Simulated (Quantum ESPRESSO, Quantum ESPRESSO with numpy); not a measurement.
# RbLiH2 (invented, alpha-NaFeO2 type): deformation potentials from strained cells, part 3 of 3

Aim: how do the band edges of RbLiH2 (invented, alpha-NaFeO2 type) move and split under small strains? The cell was relaxed beforehand at this level; its volume lies 2.2 % under that of the starting entry.

Quantum ESPRESSO 7.5; DFT PBEsol, scalar-relativistic, plane waves, PseudoDojo norm-conserving pseudopotentials.

So far. Step 2 (Ground state): At this level the gap is 2.50 eV on the k-mesh of the self-consistent run, which can miss the band edges. Step 3 (Effective masses): The refined gap is 2.477 eV, 27 meV under the value on the ground-state mesh, which misses an extremum.

## 15. Strained cell: along z, -1 %

The input, bands.in:

```
&control
  verbosity = 'high'
   calculation = 'bands'
   prefix = 'x'
   outdir = './tmp'
   pseudo_dir = './pseudo'
/
&system
  nbnd = 14
   ibrav = 0
   nat = 4
   ntyp = 3
   ecutwfc = 74.0
   occupations = 'fixed'
/
&electrons
  diago_full_acc = .true.
  diago_thr_init = 1.0d-9
   conv_thr = 1.0d-10
   mixing_beta = 0.7
   electron_maxstep = 100
/
ATOMIC_SPECIES
 Li      6.9400  Li.upf
 Rb     85.4678  Rb.upf
 H       1.0080  H.upf
CELL_PARAMETERS angstrom
     1.751177197    1.011042626    5.974134141
    -1.751177197    1.011042626    5.974134141
     0.000000000   -2.022085253    5.974134141
ATOMIC_POSITIONS crystal
 Li     0.000000000   0.000000000   0.000000000
 Rb     0.500000000   0.500000000   0.500000000
 H      0.272575584   0.272575584   0.272575584
 H      0.727424416   0.727424416   0.727424416
K_POINTS crystal
 10
   0.000000000  0.500000000  0.500000000 1
   0.500000000  0.000000000  0.500000000 1
   0.500000000  0.500000000  0.000000000 1
   0.000000000  0.000000000  0.000000000 1
   0.000000000  0.000000000  0.500000000 1
   0.000000000  0.500000000  0.000000000 1
   0.500000000  0.000000000  0.000000000 1
   0.000000000  0.000000000  0.500000000 1
   0.000000000  0.500000000  0.000000000 1
   0.500000000  0.000000000  0.000000000 1
```

Run with:

```
OMP_NUM_THREADS=1 mpirun -n 4 pw.x -nk 4 -in bands.in > bands.out
```

The program printed:

```text
[banner, memory and clock lines left out]
Program PWSCF v.7.5

     Atomic positions and unit cell read from directory:
     ./tmp/x.save/

     Message from routine setup:
     using ibrav=0 with symmetry is DISCOURAGED, use correct ibrav instead

     G-vector sticks info

     bravais-lattice index     =            0
     lattice parameter (alat)  =      11.9186  a.u.
     unit-cell volume          =     428.2747 (a.u.)^3
     number of atoms/cell      =            4
     number of atomic types    =            3
     number of electrons       =        14.00
[...]
k = 0.0000 1.0397 0.3519 (  4590 PWs)   bands (ev):

   -41.6060 -23.7642  -9.0463  -7.7279  -7.7204   1.7051   1.8538   5.2364
     7.6492   8.2358  10.0787  11.0771  11.3875  11.6461

          k = 0.0000 0.0000 0.0000 (  4603 PWs)   bands (ev):

   -41.6084 -24.0029  -8.1331  -7.3584  -7.3584  -0.7098   2.3468   5.2894
     9.7228   9.7228  11.8230  11.9153  12.6584  12.6584

     [... levels at further points cut ...]
          k = 0.9004 0.5198 0.1760 (  4622 PWs)   bands (ev):

   -41.6060 -23.7643  -9.0455  -7.7274  -7.7111   0.9901   2.7679   5.3813
     6.7632   7.9655   9.9478  11.4437  11.5649  14.0621

     XML data file, pseudopotentials, collected wavefunctions
```

Run time: 8 s. Hardware: 4 MPI ranks of Arm Neoverse V1, shared host; peak memory 0.17 GiB.

From the highest filled level of the list; bands 1 to 7 are filled. Levels at the listed points:

```csv
k1,k2,k3,band 5 (eV),band 6 (eV),band 7 (eV),band 8 (eV),band 9 (eV),band 10 (eV)
0,0.5,0.5,-10.49,-1.063,-0.9141,2.469,4.881,5.468
0.5,0,0.5,-10.49,-1.063,-0.9141,2.469,4.881,5.468
0.5,0.5,0,-10.49,-1.063,-0.9141,2.469,4.881,5.468
0,0,0,-10.13,-3.478,-0.4211,2.522,6.955,6.955
0,0,0.5,-10.48,-1.778,0,2.613,3.995,5.198
0,0.5,0,-10.48,-1.778,0,2.613,3.995,5.198
0.5,0,0,-10.48,-1.778,0,2.613,3.995,5.198
0,0,0.5,-10.48,-1.778,0,2.613,3.995,5.198
0,0.5,0,-10.48,-1.778,0,2.613,3.995,5.198
0.5,0,0,-10.48,-1.778,0,2.613,3.995,5.198
```

## 16. Deformation potentials

Levels of different cells share no zero. Differences between bands need none; single edges are taken against the potential at the nuclei and a deep semicore band.

This step: DFT PBEsol, scalar-relativistic, plane waves, PseudoDojo norm-conserving pseudopotentials (Quantum ESPRESSO with numpy post-processing).

Numbers from this step:

```yaml
modulus_for_uniform_scaling_voigt: 18.4 GPa
conduction_volume_potential: 3.479 eV, from the deepest semicore band
valence_volume_potential: 2.303 eV, from the deepest semicore band
longitudinal_constants: 19.6, 19.6, 50.5 GPa, along x, y and z of the run's Cartesian frame, ions relaxed
effective_acoustic_potentials: 3.68, 3.3 eV, electrons and holes, as the scattering model takes them: the volume part, with a shear part where a uniaxial potential or b and d were obtained; below cubic symmetry the r.m.s. over the strain directions that were run, each counted once
bulk_modulus: 18 GPa
volume_deformation_potential_of_the_gap: 1.176 eV, dE_gap/dlnV
pressure_coefficient_of_the_gap: -68.3 meV/GPa
```

Central differences at +-0.01; hydro per unit volume strain; mean over a degenerate set; potential at the nuclei: smooth potential under a Gaussian of 0.2 Å, mean over atoms; neither reference gives absolute potentials. Deformation, by row:

```
strain        band  point  kx (Å⁻¹)  ky (Å⁻¹)  kz (Å⁻¹)  dE/d(strain), from the electrostatic potential at the nuclei (eV)  the same from the deepest semicore band (eV)  lowest branch less the mean (eV)  highest branch less the mean (eV)
 hydro  conduction      F     0.897     0.518    -0.347                                                              1.462                                         3.479                                 -                                  -
 hydro  conduction      Γ         0         0         0                                                              0.373                                          2.39                                 -                                  -
 hydro  conduction      L         0     1.036    -0.174                                                               1.95                                         3.967                                 -                                  -
 hydro     valence      L         0     1.036    -0.174                                                              0.286                                         2.303                                 -                                  -
    xx  conduction      F     0.897     0.518    -0.347                                                              2.309                                         5.718                                 -                                  -
    xx  conduction      F         0    -1.036    -0.347                                                             -0.066                                         3.343                                 -                                  -
    xx  conduction      Γ         0         0         0                                                              1.873                                         5.282                                 -                                  -
    xx  conduction      L         0     1.036    -0.174                                                              3.136                                         6.545                                 -                                  -
    xx  conduction      L     0.897    -0.518    -0.174                                                              2.087                                         5.496                                 -                                  -
    xx     valence      L         0     1.036    -0.174                                                              4.453                                         7.863                                 -                                  -
    xx     valence      L     0.897    -0.518    -0.174                                                             -2.217                                         1.192                                 -                                  -
    zz  conduction      F     0.897     0.518    -0.347                                                              1.518                                         1.274                                 -                                  -
    zz  conduction      Γ         0         0         0                                                             -2.145                                        -2.389                                 -                                  -
    zz  conduction      L         0     1.036    -0.174                                                              1.161                                         0.917                                 -                                  -
    zz     valence      L         0     1.036    -0.174                                                              0.783                                         0.538                                 -                                  -
```

One per cent more volume, by uniform scaling, moves the gap of 2.48 eV by +12 meV.

## 17. Outcome

| Property | Result |
| --- | --- |
| modulus for uniform scaling (Voigt) | 18.4 GPa |
| conduction volume potential | 3.479 eV, from the deepest semicore band |
| valence volume potential | 2.303 eV, from the deepest semicore band |
| longitudinal constants | 19.6, 19.6, 50.5 GPa, along x, y and z of the run's Cartesian frame, ions relaxed |
| effective acoustic potentials | 3.68, 3.3 eV, electrons and holes, as the scattering model takes them: the volume part, with a shear part where a uniaxial potential or b and d were obtained; below cubic symmetry the r.m.s. over the strain directions that were run, each counted once |
| bulk modulus | 18 GPa |
| volume deformation potential of the gap | 1.176 eV, dE_gap/dlnV |
| pressure coefficient of the gap | -68.3 meV/GPa |

What this shows: The gap changes by 1.18 eV per unit of uniform volume strain, and by -68 meV per GPa of hydrostatic pressure. Uniform shrinking of the cell narrows the gap. Differences between bands need no reference. Shifts of a single edge depend on the reference, and neither one used here is absolute. The order of the valleys is fragile: by their volume potentials in PBEsol the Γ valley drops below the F valley at a volume change of about +1.5 %, while the starting entry lies at +2.3 %, beyond that point. Spin–orbit coupling is left out, which can shift and split bands of the heavier elements. The structure was built on a prototype and is not known to exist; its stability against other structures was not tested. An elastic constant combination is negative: this structure is mechanically unstable. Below cubic symmetry pressure strains the axes unequally, so the pressure coefficient is built from the potentials along the axes and differs from −a/B.

[Launcher and loader lines and one remark on files are left out of these logs.]

[Logs are printed without paths, hosts, clocks, repeated set-up lines and the standing remarks that a program may print on its own settings, such as how far it seeks lower states.]

[Hosts, paths, dates, database ids (printed as entryN), source tags and the programs' standing remarks are cut or masked in the printed files.]
